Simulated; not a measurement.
## 1T-IrS2 monolayer in a perpendicular field

Aim: how the 1T-IrS2 monolayer screens a field along its normal, and what the field does to its bands. A positive field points along +c.

Calculated with an electronic-structure code; plane-wave DFT, PBE-D3(BJ), built-in PAW.

This is a report of a sequence of runs, with most program output left out.

## (1) Starting point

The cell holds 3 atoms: 2 S and 1 Ir. Cell: a = 3.352 Å, b = 3.352 Å, c = 36.228 Å, α = 90.0°, β = 90.0°, γ = 120.0°. Vacuum lies along c.

## (2) Relaxing the slab

The starting cell is a guess, so the in-plane lattice and the atoms are relaxed first, with the slab cut off from its images along the normal.

Input file input.yaml:

```yaml
crystal:
  lattice:
    - [3.351707, 0.0, 0.0]
    - [-1.6758535, 2.902663408, 0.0]
    - [0.0, 0.0, 36.2277552382]
  atoms:
    - { symbol: S, position: [0.6666666667, 0.3333333333, 0.4637328449] }
    - { symbol: Ir, position: [0.0, 0.0, 0.5], spin: 1.0 }
    - { symbol: S, position: [0.3333333333, 0.6666666667, 0.5362671551] }
  periodic: [true, true, false]
magnetization:
  spin_polarized: true
kpoints:
  mp_grid: { grid: [12, 12, 1] }
hamiltonian:
  xc: pbe
  dispersion: d3bj
scf:
  occupations: { method: fermi_dirac, width: 0.05 }
  convergence: { dr2_threshold: 1.0e-09 }
relax:
  f_tol: 0.004
  max_steps: 90
  cell: {}
output:
  write_potential: true
  write_density: true
  volumetric_format: npy
```

The run is started by

```
$ dft run input.yaml --threads 2 --pin off --max-ram 3072MiB --backend cpu --events-out ev --progress --plain --runs-dir out
```

Run time: 54 s. Hardware: 2 threads of Arm Neoverse V1, shared host; peak memory 0.72 GiB.

Relaxation path:

```tsv
step	energy less that of the first step (eV)	largest force component (eV/Å)	volume (Å³)
1	0.0000	0.2313	352.46
2	-0.1940	0.1113	384.22
3	-0.2002	0.0699	391.70
4	-0.2007	0.0006	391.03
5*	-0.2018	0.0011	391.03
```

Relaxation steps marked * repeat the geometry before them on a plane-wave basis chosen anew for their cell, so energy and pressure can jump there.

The run keeps the 12 symmetry operations that it works with, so distortions that break them were not tested.

```tsv
cell as run	before	after	change
a (Å)	3.352	3.530	+5.3 %
b (Å)	3.352	3.530	+5.3 %
```

The atoms that moved most (Å, along periodic axes as changes of fractional coordinates times the final cell, across vacuum about the mean position):

```tsv
atom	dx	dy	dz	length
S1	0.000	0.000	0.105	0.105
S3	0.000	0.000	-0.105	0.105
```

Final coordinates:

```xyz
3
Lattice="3.5304 0.0000 0.0000 -1.7652 3.0574 0.0000 0.0000 0.0000 36.2278" Properties=species:S:1:pos:R:3
S     1.7652    1.0191   16.9045
Ir    0.0000    0.0000   18.1139
S     0.0000    2.0383   19.3232
```

This step gave:

| Property | Result |
| --- | --- |
| energy at zero smearing | -13740.9148 eV |

The lattice constant a goes from 3.352 to 3.530 Å.

## (3) Atoms held, field 0

A sawtooth potential applies the field, turning back in the middle of the vacuum. With the dipole correction the typed value is the field outside the slab. The induced dipole is small, so the SCF threshold is tight.

The cell differs from the one that the last finished run ended in (c 36.228 → 20.419 Å).

Input file input.yaml:

```yaml
crystal:
  lattice:
    - [3.530375851, 0.0, 0.0]
    - [-1.7651879255, 3.0573951719, 0.0]
    - [0.0, 0.0, 20.4186628602]
  atoms:
    - { symbol: S, position: [0.6666666667, 0.3333333333, 0.4407732309] }
    - { symbol: Ir, position: [0.0, 0.0, 0.5] }
    - { symbol: S, position: [0.3333333333, 0.6666666667, 0.5592267691] }
kpoints:
  mp_grid: { grid: [18, 18, 1] }
  band_path:
    path: [[0, 0, 0], [0.5, 0, 0], [0.33333333, 0.33333333, 0], [0, 0, 0]]
    npoints: 16
hamiltonian:
  xc: pbe
  dispersion: d3bj
scf:
  occupations: { method: fermi_dirac, width: 0.02585 }
  convergence: { dr2_threshold: 1.0e-10 }
efield:
  axis: 3
  dipole_correction: true
  ramp_position: 0.97
  ramp_width: 0.06
  amplitude: 0
output:
  dos: { projected: true, e_range: [-6, 5] }
  write_potential: true
  write_density: true
  volumetric_format: npy
  elf: true
```

The job ended after 13 s (2 threads; peak memory 0.49 GiB; 26 s of CPU time).

Numbers from this step:

```
energy at zero smearing   : -13740.9164 eV
work function, upper face : 5.803 eV
dipole along the normal   : 3.00e-8 e·Å
```

Running mean over a fixed 2.7 Å (it still follows the layers) of the planar mean; the ramp of the sawtooth is left out. Electron's electrostatic potential energy less the Fermi level against z:

```tsv
z (Å)	electron's electrostatic potential energy less the Fermi level (eV)
2.84	5.80
3.26	5.80
3.69	5.80
3.97	5.80
4.40	5.80
4.82	5.80
5.25	5.80
5.67	5.79
5.96	5.78
6.38	5.71
6.81	5.45
7.23	4.52
7.66	2.82
8.08	0.734
8.37	-0.907
8.79	-3.74
9.22	-6.60
9.64	-8.74
10.07	-9.58
10.35	-9.58
10.78	-8.74
11.20	-6.60
11.63	-3.74
12.05	-0.907
12.34	0.734
12.76	2.82
13.19	4.52
13.61	5.45
14.04	5.71
14.46	5.78
14.75	5.79
15.17	5.80
15.60	5.80
16.02	5.80
16.45	5.80
16.73	5.80
17.16	5.80
17.58	5.80
```

The density of states has structure finer than the step of the table below, so its rows give means over 0.2 eV, whole bins alone (the curve runs from -6 to 1.99 eV). Peaks (eV: height): -5.61: 19.7, -5.34: 8.70, -5.23: 8.84, -3.85: 5.33, -1.51: 6.28, -1.29: 6.08, 0.09: 5.13.

Density of states against energy, zero at the Fermi level; means over each step:

energy (eV), density of states (states/eV a cell) and a bar:
```
     -5.8        1.4 #######
     -5.6        5.2 ##########################
     -5.4        3.4 #################
     -5.2        6.0 ##############################
     -5.0        3.4 #################
     -4.8        3.0 ###############
     -4.6        2.6 #############
     -4.4        1.2 ######
     -4.2        1.1 #####
     -4.0        2.8 ##############
     -3.8        3.8 ###################
     -3.6        3.0 ###############
     -3.4        3.0 ###############
     -3.2        1.6 ########
     -3.0        2.1 ###########
     -2.8        1.5 ########
     -2.6        1.2 ######
     -2.4        1.2 ######
     -2.2        0.8 ####
     -2.0        1.7 ########
     -1.8        3.0 ###############
     -1.6        3.7 ###################
     -1.4        4.2 #####################
     -1.2        3.1 ################
     -1.0        2.8 ##############
     -0.8        3.6 ##################
     -0.6        3.4 #################
     -0.4        2.5 ############
     -0.2        3.8 ###################
      0.0        3.4 #################
      0.2        2.8 ##############
      0.4        0.0 
      0.6        0.0
```

Projected DOS per atom over height of the atomic layer and energy from the Fermi level. Layers: S Ir S from below.

Values in states/eV, 22 rows by 3 columns, each cell a mean:
```
0.00 0.00 0.00
0.00 0.00 0.00
0.00 0.00 0.00
0.00 0.00 0.00
0.24 0.48 0.24
0.91 1.72 0.91
0.74 1.33 0.74
1.09 1.39 1.09
0.64 1.64 0.64
0.48 3.05 0.48
0.76 1.18 0.76
0.36 0.22 0.36
0.32 0.56 0.32
0.44 0.94 0.44
0.60 0.97 0.60
0.97 1.29 0.97
0.77 1.16 0.77
0.42 0.40 0.42
0.92 0.96 0.92
1.15 2.20 1.15
1.09 2.01 1.09
0.49 0.61 0.49
```
Columns: height of the atomic layer (Å) from 9 to 11.4; rows upwards: energy from the Fermi level (eV) from -5.96 to 1.96.

Electronic bands along the path, in eV, zero at the Fermi level:

```tsv
point	band 12	band 13	band 14	band 15	band 16	band 17	band 18	band 19
Γ	-1.13	-0.62	-0.62	-0.33	3.71	3.71	5.06	5.31
halfway	-1.67	-0.63	-0.24	0.20	2.22	3.19	5.97	6.33
M	-1.79	-1.52	-1.33	-1.11	3.48	3.49	5.69	6.40
halfway	-2.20	-1.61	-0.79	-0.35	2.74	3.22	6.39	7.47
K	-2.61	-1.88	-0.20	-0.20	2.63	2.63	7.08	8.75
halfway	-1.49	-0.94	-0.07	0.09	2.44	2.64	6.55	6.57
Γ	-1.13	-0.62	-0.62	-0.33	3.71	3.71	5.06	5.31
```

Electrostatic potential energy in the ca plane at fractional y = 0.000, with atoms of Ir within 0.2 Å of it. With pseudopotentials it is smooth inside the atoms' cores, unlike the true potential.

Values in eV, 5 rows by 16 columns, each cell a mean:
```
  4   4   4   4   4   4   3  -3 -39 -26   2   4   4   4   4   4
  4   4   4   4   4   4   3  -2  -8  -5   0   4   4   4   4   4
  4   4   4   4   4   4   2  -4  -1  -2  -2   3   4   4   4   4
  4   4   4   4   4   4   3  -1 -16  -9   1   4   4   4   4   4
  4   4   4   4   4   4   3  -5 -42 -30   2   4   4   4   4   4
```
Columns run along c (16.0 Å, from fractional 0.08 to 0.86 of the cell; values clipped at the 3rd and 97th percentile), rows up along a (3.5 Å). Atoms in or near the plane, at fractional coordinates: Ir at (0.50, 0.00).

Valence density in the ca plane at fractional y = 0.000, with atoms of Ir within 0.2 Å of it. It is the smooth field of the valence electrons, not physical close to the nuclei.

Values in e/Å³, 5 rows by 16 columns, each cell a mean:
```
0.0 0.0 0.0 0.0 0.0 0.0 0.0 0.3 4.8 2.4 0.1 0.0 0.0 0.0 0.0 0.0
0.0 0.0 0.0 0.0 0.0 0.0 0.1 0.3 0.6 0.5 0.2 0.0 0.0 0.0 0.0 0.0
0.0 0.0 0.0 0.0 0.0 0.0 0.1 0.4 0.3 0.3 0.3 0.0 0.0 0.0 0.0 0.0
0.0 0.0 0.0 0.0 0.0 0.0 0.1 0.3 1.1 0.7 0.2 0.0 0.0 0.0 0.0 0.0
0.0 0.0 0.0 0.0 0.0 0.0 0.0 0.4 6.2 3.3 0.1 0.0 0.0 0.0 0.0 0.0
```
Columns run along c (16.0 Å, from fractional 0.08 to 0.86 of the cell), rows up along a (3.5 Å). Atoms in or near the plane, at fractional coordinates: Ir at (0.50, 0.00).

ELF in the ca plane at fractional y = 0.000, with atoms of Ir within 0.2 Å of it. It is the smooth field of the valence electrons, not physical close to the nuclei.

Ten even steps from '0' (0.00) to '9' (0.69), each cell a mean:
```
00000000000000000002358889642100000000000000
00000000000000000013445786443210000000000000
00000000000000001356764444577542000000000000
00000000000000013689986325899974200000000000
00000000000000014799996325899985210000000000
00000000000000012578985334788763100000000000
00000000000000000134554554455321000000000000
00000000000000000012347998532100000000000000
00000000000000000002359769742100000000000000
```
Columns run along c (16.0 Å, from fractional 0.08 to 0.86 of the cell), rows up along a (3.5 Å). Atoms in or near the plane, at fractional coordinates: Ir at (0.50, 0.00).

The work function of the upper face is 5.80 eV.

## (4) Atoms held, field 0.1 V/Å

Edit input.yaml of step 3 so:

```diff
@@ -25,5 +25,4 @@
   ramp_width: 0.06
-  amplitude: 0
+  amplitude: 0.1
 output:
-  dos: { projected: true, e_range: [-6, 5] }
   write_potential: true
@@ -31,2 +30 @@
   volumetric_format: npy
-  elf: true
```

Wall time 14 s (2 threads); peak memory 0.47 GiB.

The dipole is 0.0269 e·Å.

## (5) Atoms held, field -0.1 V/Å

Edit input.yaml of step 4 so:

```diff
@@ -25,3 +25,3 @@
   ramp_width: 0.06
-  amplitude: 0.1
+  amplitude: -0.1
 output:
```

It took 14 s on 2 threads; peak memory 0.47 GiB; 28 s of CPU time.

The dipole is -0.0269 e·Å.

## (6) Response, atoms held

This step: plane-wave DFT, PBE-D3(BJ), built-in PAW; response to a field along the normal, atoms held.

The dipoles give the slope, and the difference of two potentials shows where the field is screened.

This step gave:

| Quantity | Value |
| --- | --- |
| equivalent conductor thickness p/(ε₀AE) | 4.511 Å |
| distance between the outer atoms | 2.419 Å |

Table of dipole of the cell by applied field:

```tsv
applied field (V/Å)	dipole of the cell (e·Å)
-0.1000	-0.0269
0.0000	3.0e-8
0.1000	0.0269
```

Local field over the applied field, running mean. From the potentials at -0.1 and 0.1 V/Å; running mean over 2.5 Å. Table of local field over applied field by z:

```tsv
z (Å)	local field over applied field
4.11	1.000
4.40	0.999
4.82	0.998
5.10	0.996
5.39	0.992
5.81	0.981
6.10	0.966
6.38	0.939
6.81	0.868
7.09	0.794
7.37	0.702
7.80	0.552
8.08	0.453
8.37	0.354
8.79	0.215
9.07	0.140
9.36	0.0843
9.78	0.0439
10.07	0.0395
10.35	0.0395
10.63	0.0439
11.06	0.0843
11.34	0.140
11.63	0.215
12.05	0.354
12.34	0.453
12.62	0.552
13.05	0.702
13.33	0.794
13.61	0.868
14.04	0.939
14.32	0.966
14.61	0.981
15.03	0.992
15.31	0.996
15.60	0.998
16.02	0.999
16.31	1.000
```

Electrons, planar mean, per unit field. Table of induced electron density by z:

```tsv
z (Å)	induced electron density (e/Å³ per V/Å)
4.11	1.7e-6
4.40	3.3e-6
4.82	8.9e-6
5.10	1.7e-5
5.39	3.3e-5
5.81	8.5e-5
6.10	1.6e-4
6.38	2.9e-4
6.81	6.8e-4
7.09	0.00116
7.37	0.00191
7.80	0.00340
8.08	0.00397
8.37	0.00325
8.79	3.2e-4
9.07	1.1e-4
9.36	9.5e-4
9.78	1.2e-4
10.07	-8.0e-5
10.35	8.0e-5
10.63	-1.2e-4
11.06	-9.5e-4
11.34	-1.1e-4
11.63	-3.2e-4
12.05	-0.00325
12.34	-0.00397
12.62	-0.00340
13.05	-0.00191
13.33	-0.00116
13.61	-6.8e-4
14.04	-2.9e-4
14.32	-1.6e-4
14.61	-8.5e-5
15.03	-3.3e-5
15.31	-1.7e-5
15.60	-8.9e-6
16.02	-3.3e-6
16.31	-1.7e-6
```

By hand: between -0.1 and 0.1 V/Å the dipole changes by 0.05382 e·Å, a slope of 0.2691 e·Å²/V. A perfect conductor of thickness t has p = ε₀AEt, so t = 180.95 × 0.2691 / 10.794 = 4.51 Å (e/ε₀ = 180.95 V·Å, A in Å²).

The induced dipole is that of a conductor 4.51 Å thick.

## (7) Outcome

| Item | Value |
| --- | --- |
| gap without field | none |
| work function, upper face | 5.80 eV |
| equivalent conductor thickness, atoms held | 4.51 Å |

What this shows: The induced dipole equals that of a perfect conductor 4.51 Å thick, while the outer atoms lie 2.42 Å apart. There is no gap over 0.03 eV, with or without the field. The first relaxation ran with spin and lost its moment, and the later runs have none; other magnetic states were not tried. Spin-orbit coupling is left out, which matters for the bands of elements this heavy.

[Logs are printed without paths, hosts, clocks, repeated set-up lines and the standing remarks that a program may print on its own settings, such as how far it seeks lower states.]

[Hosts, paths, dates, database ids (printed as entryN), source tags and the programs' standing remarks are cut or masked in the printed files.]

[Maps of the electrostatic potential energy from the program leave out the sawtooth potential of an applied field or a dipole correction, so their vacuum need not be flat; planar profiles and work functions include it.]

[The density of states shown here was stored with 400 of the rows of the run's finer table, so its peaks can read low, often by over a quarter, or be missed, and its means over a window can be off by a tenth or more.]
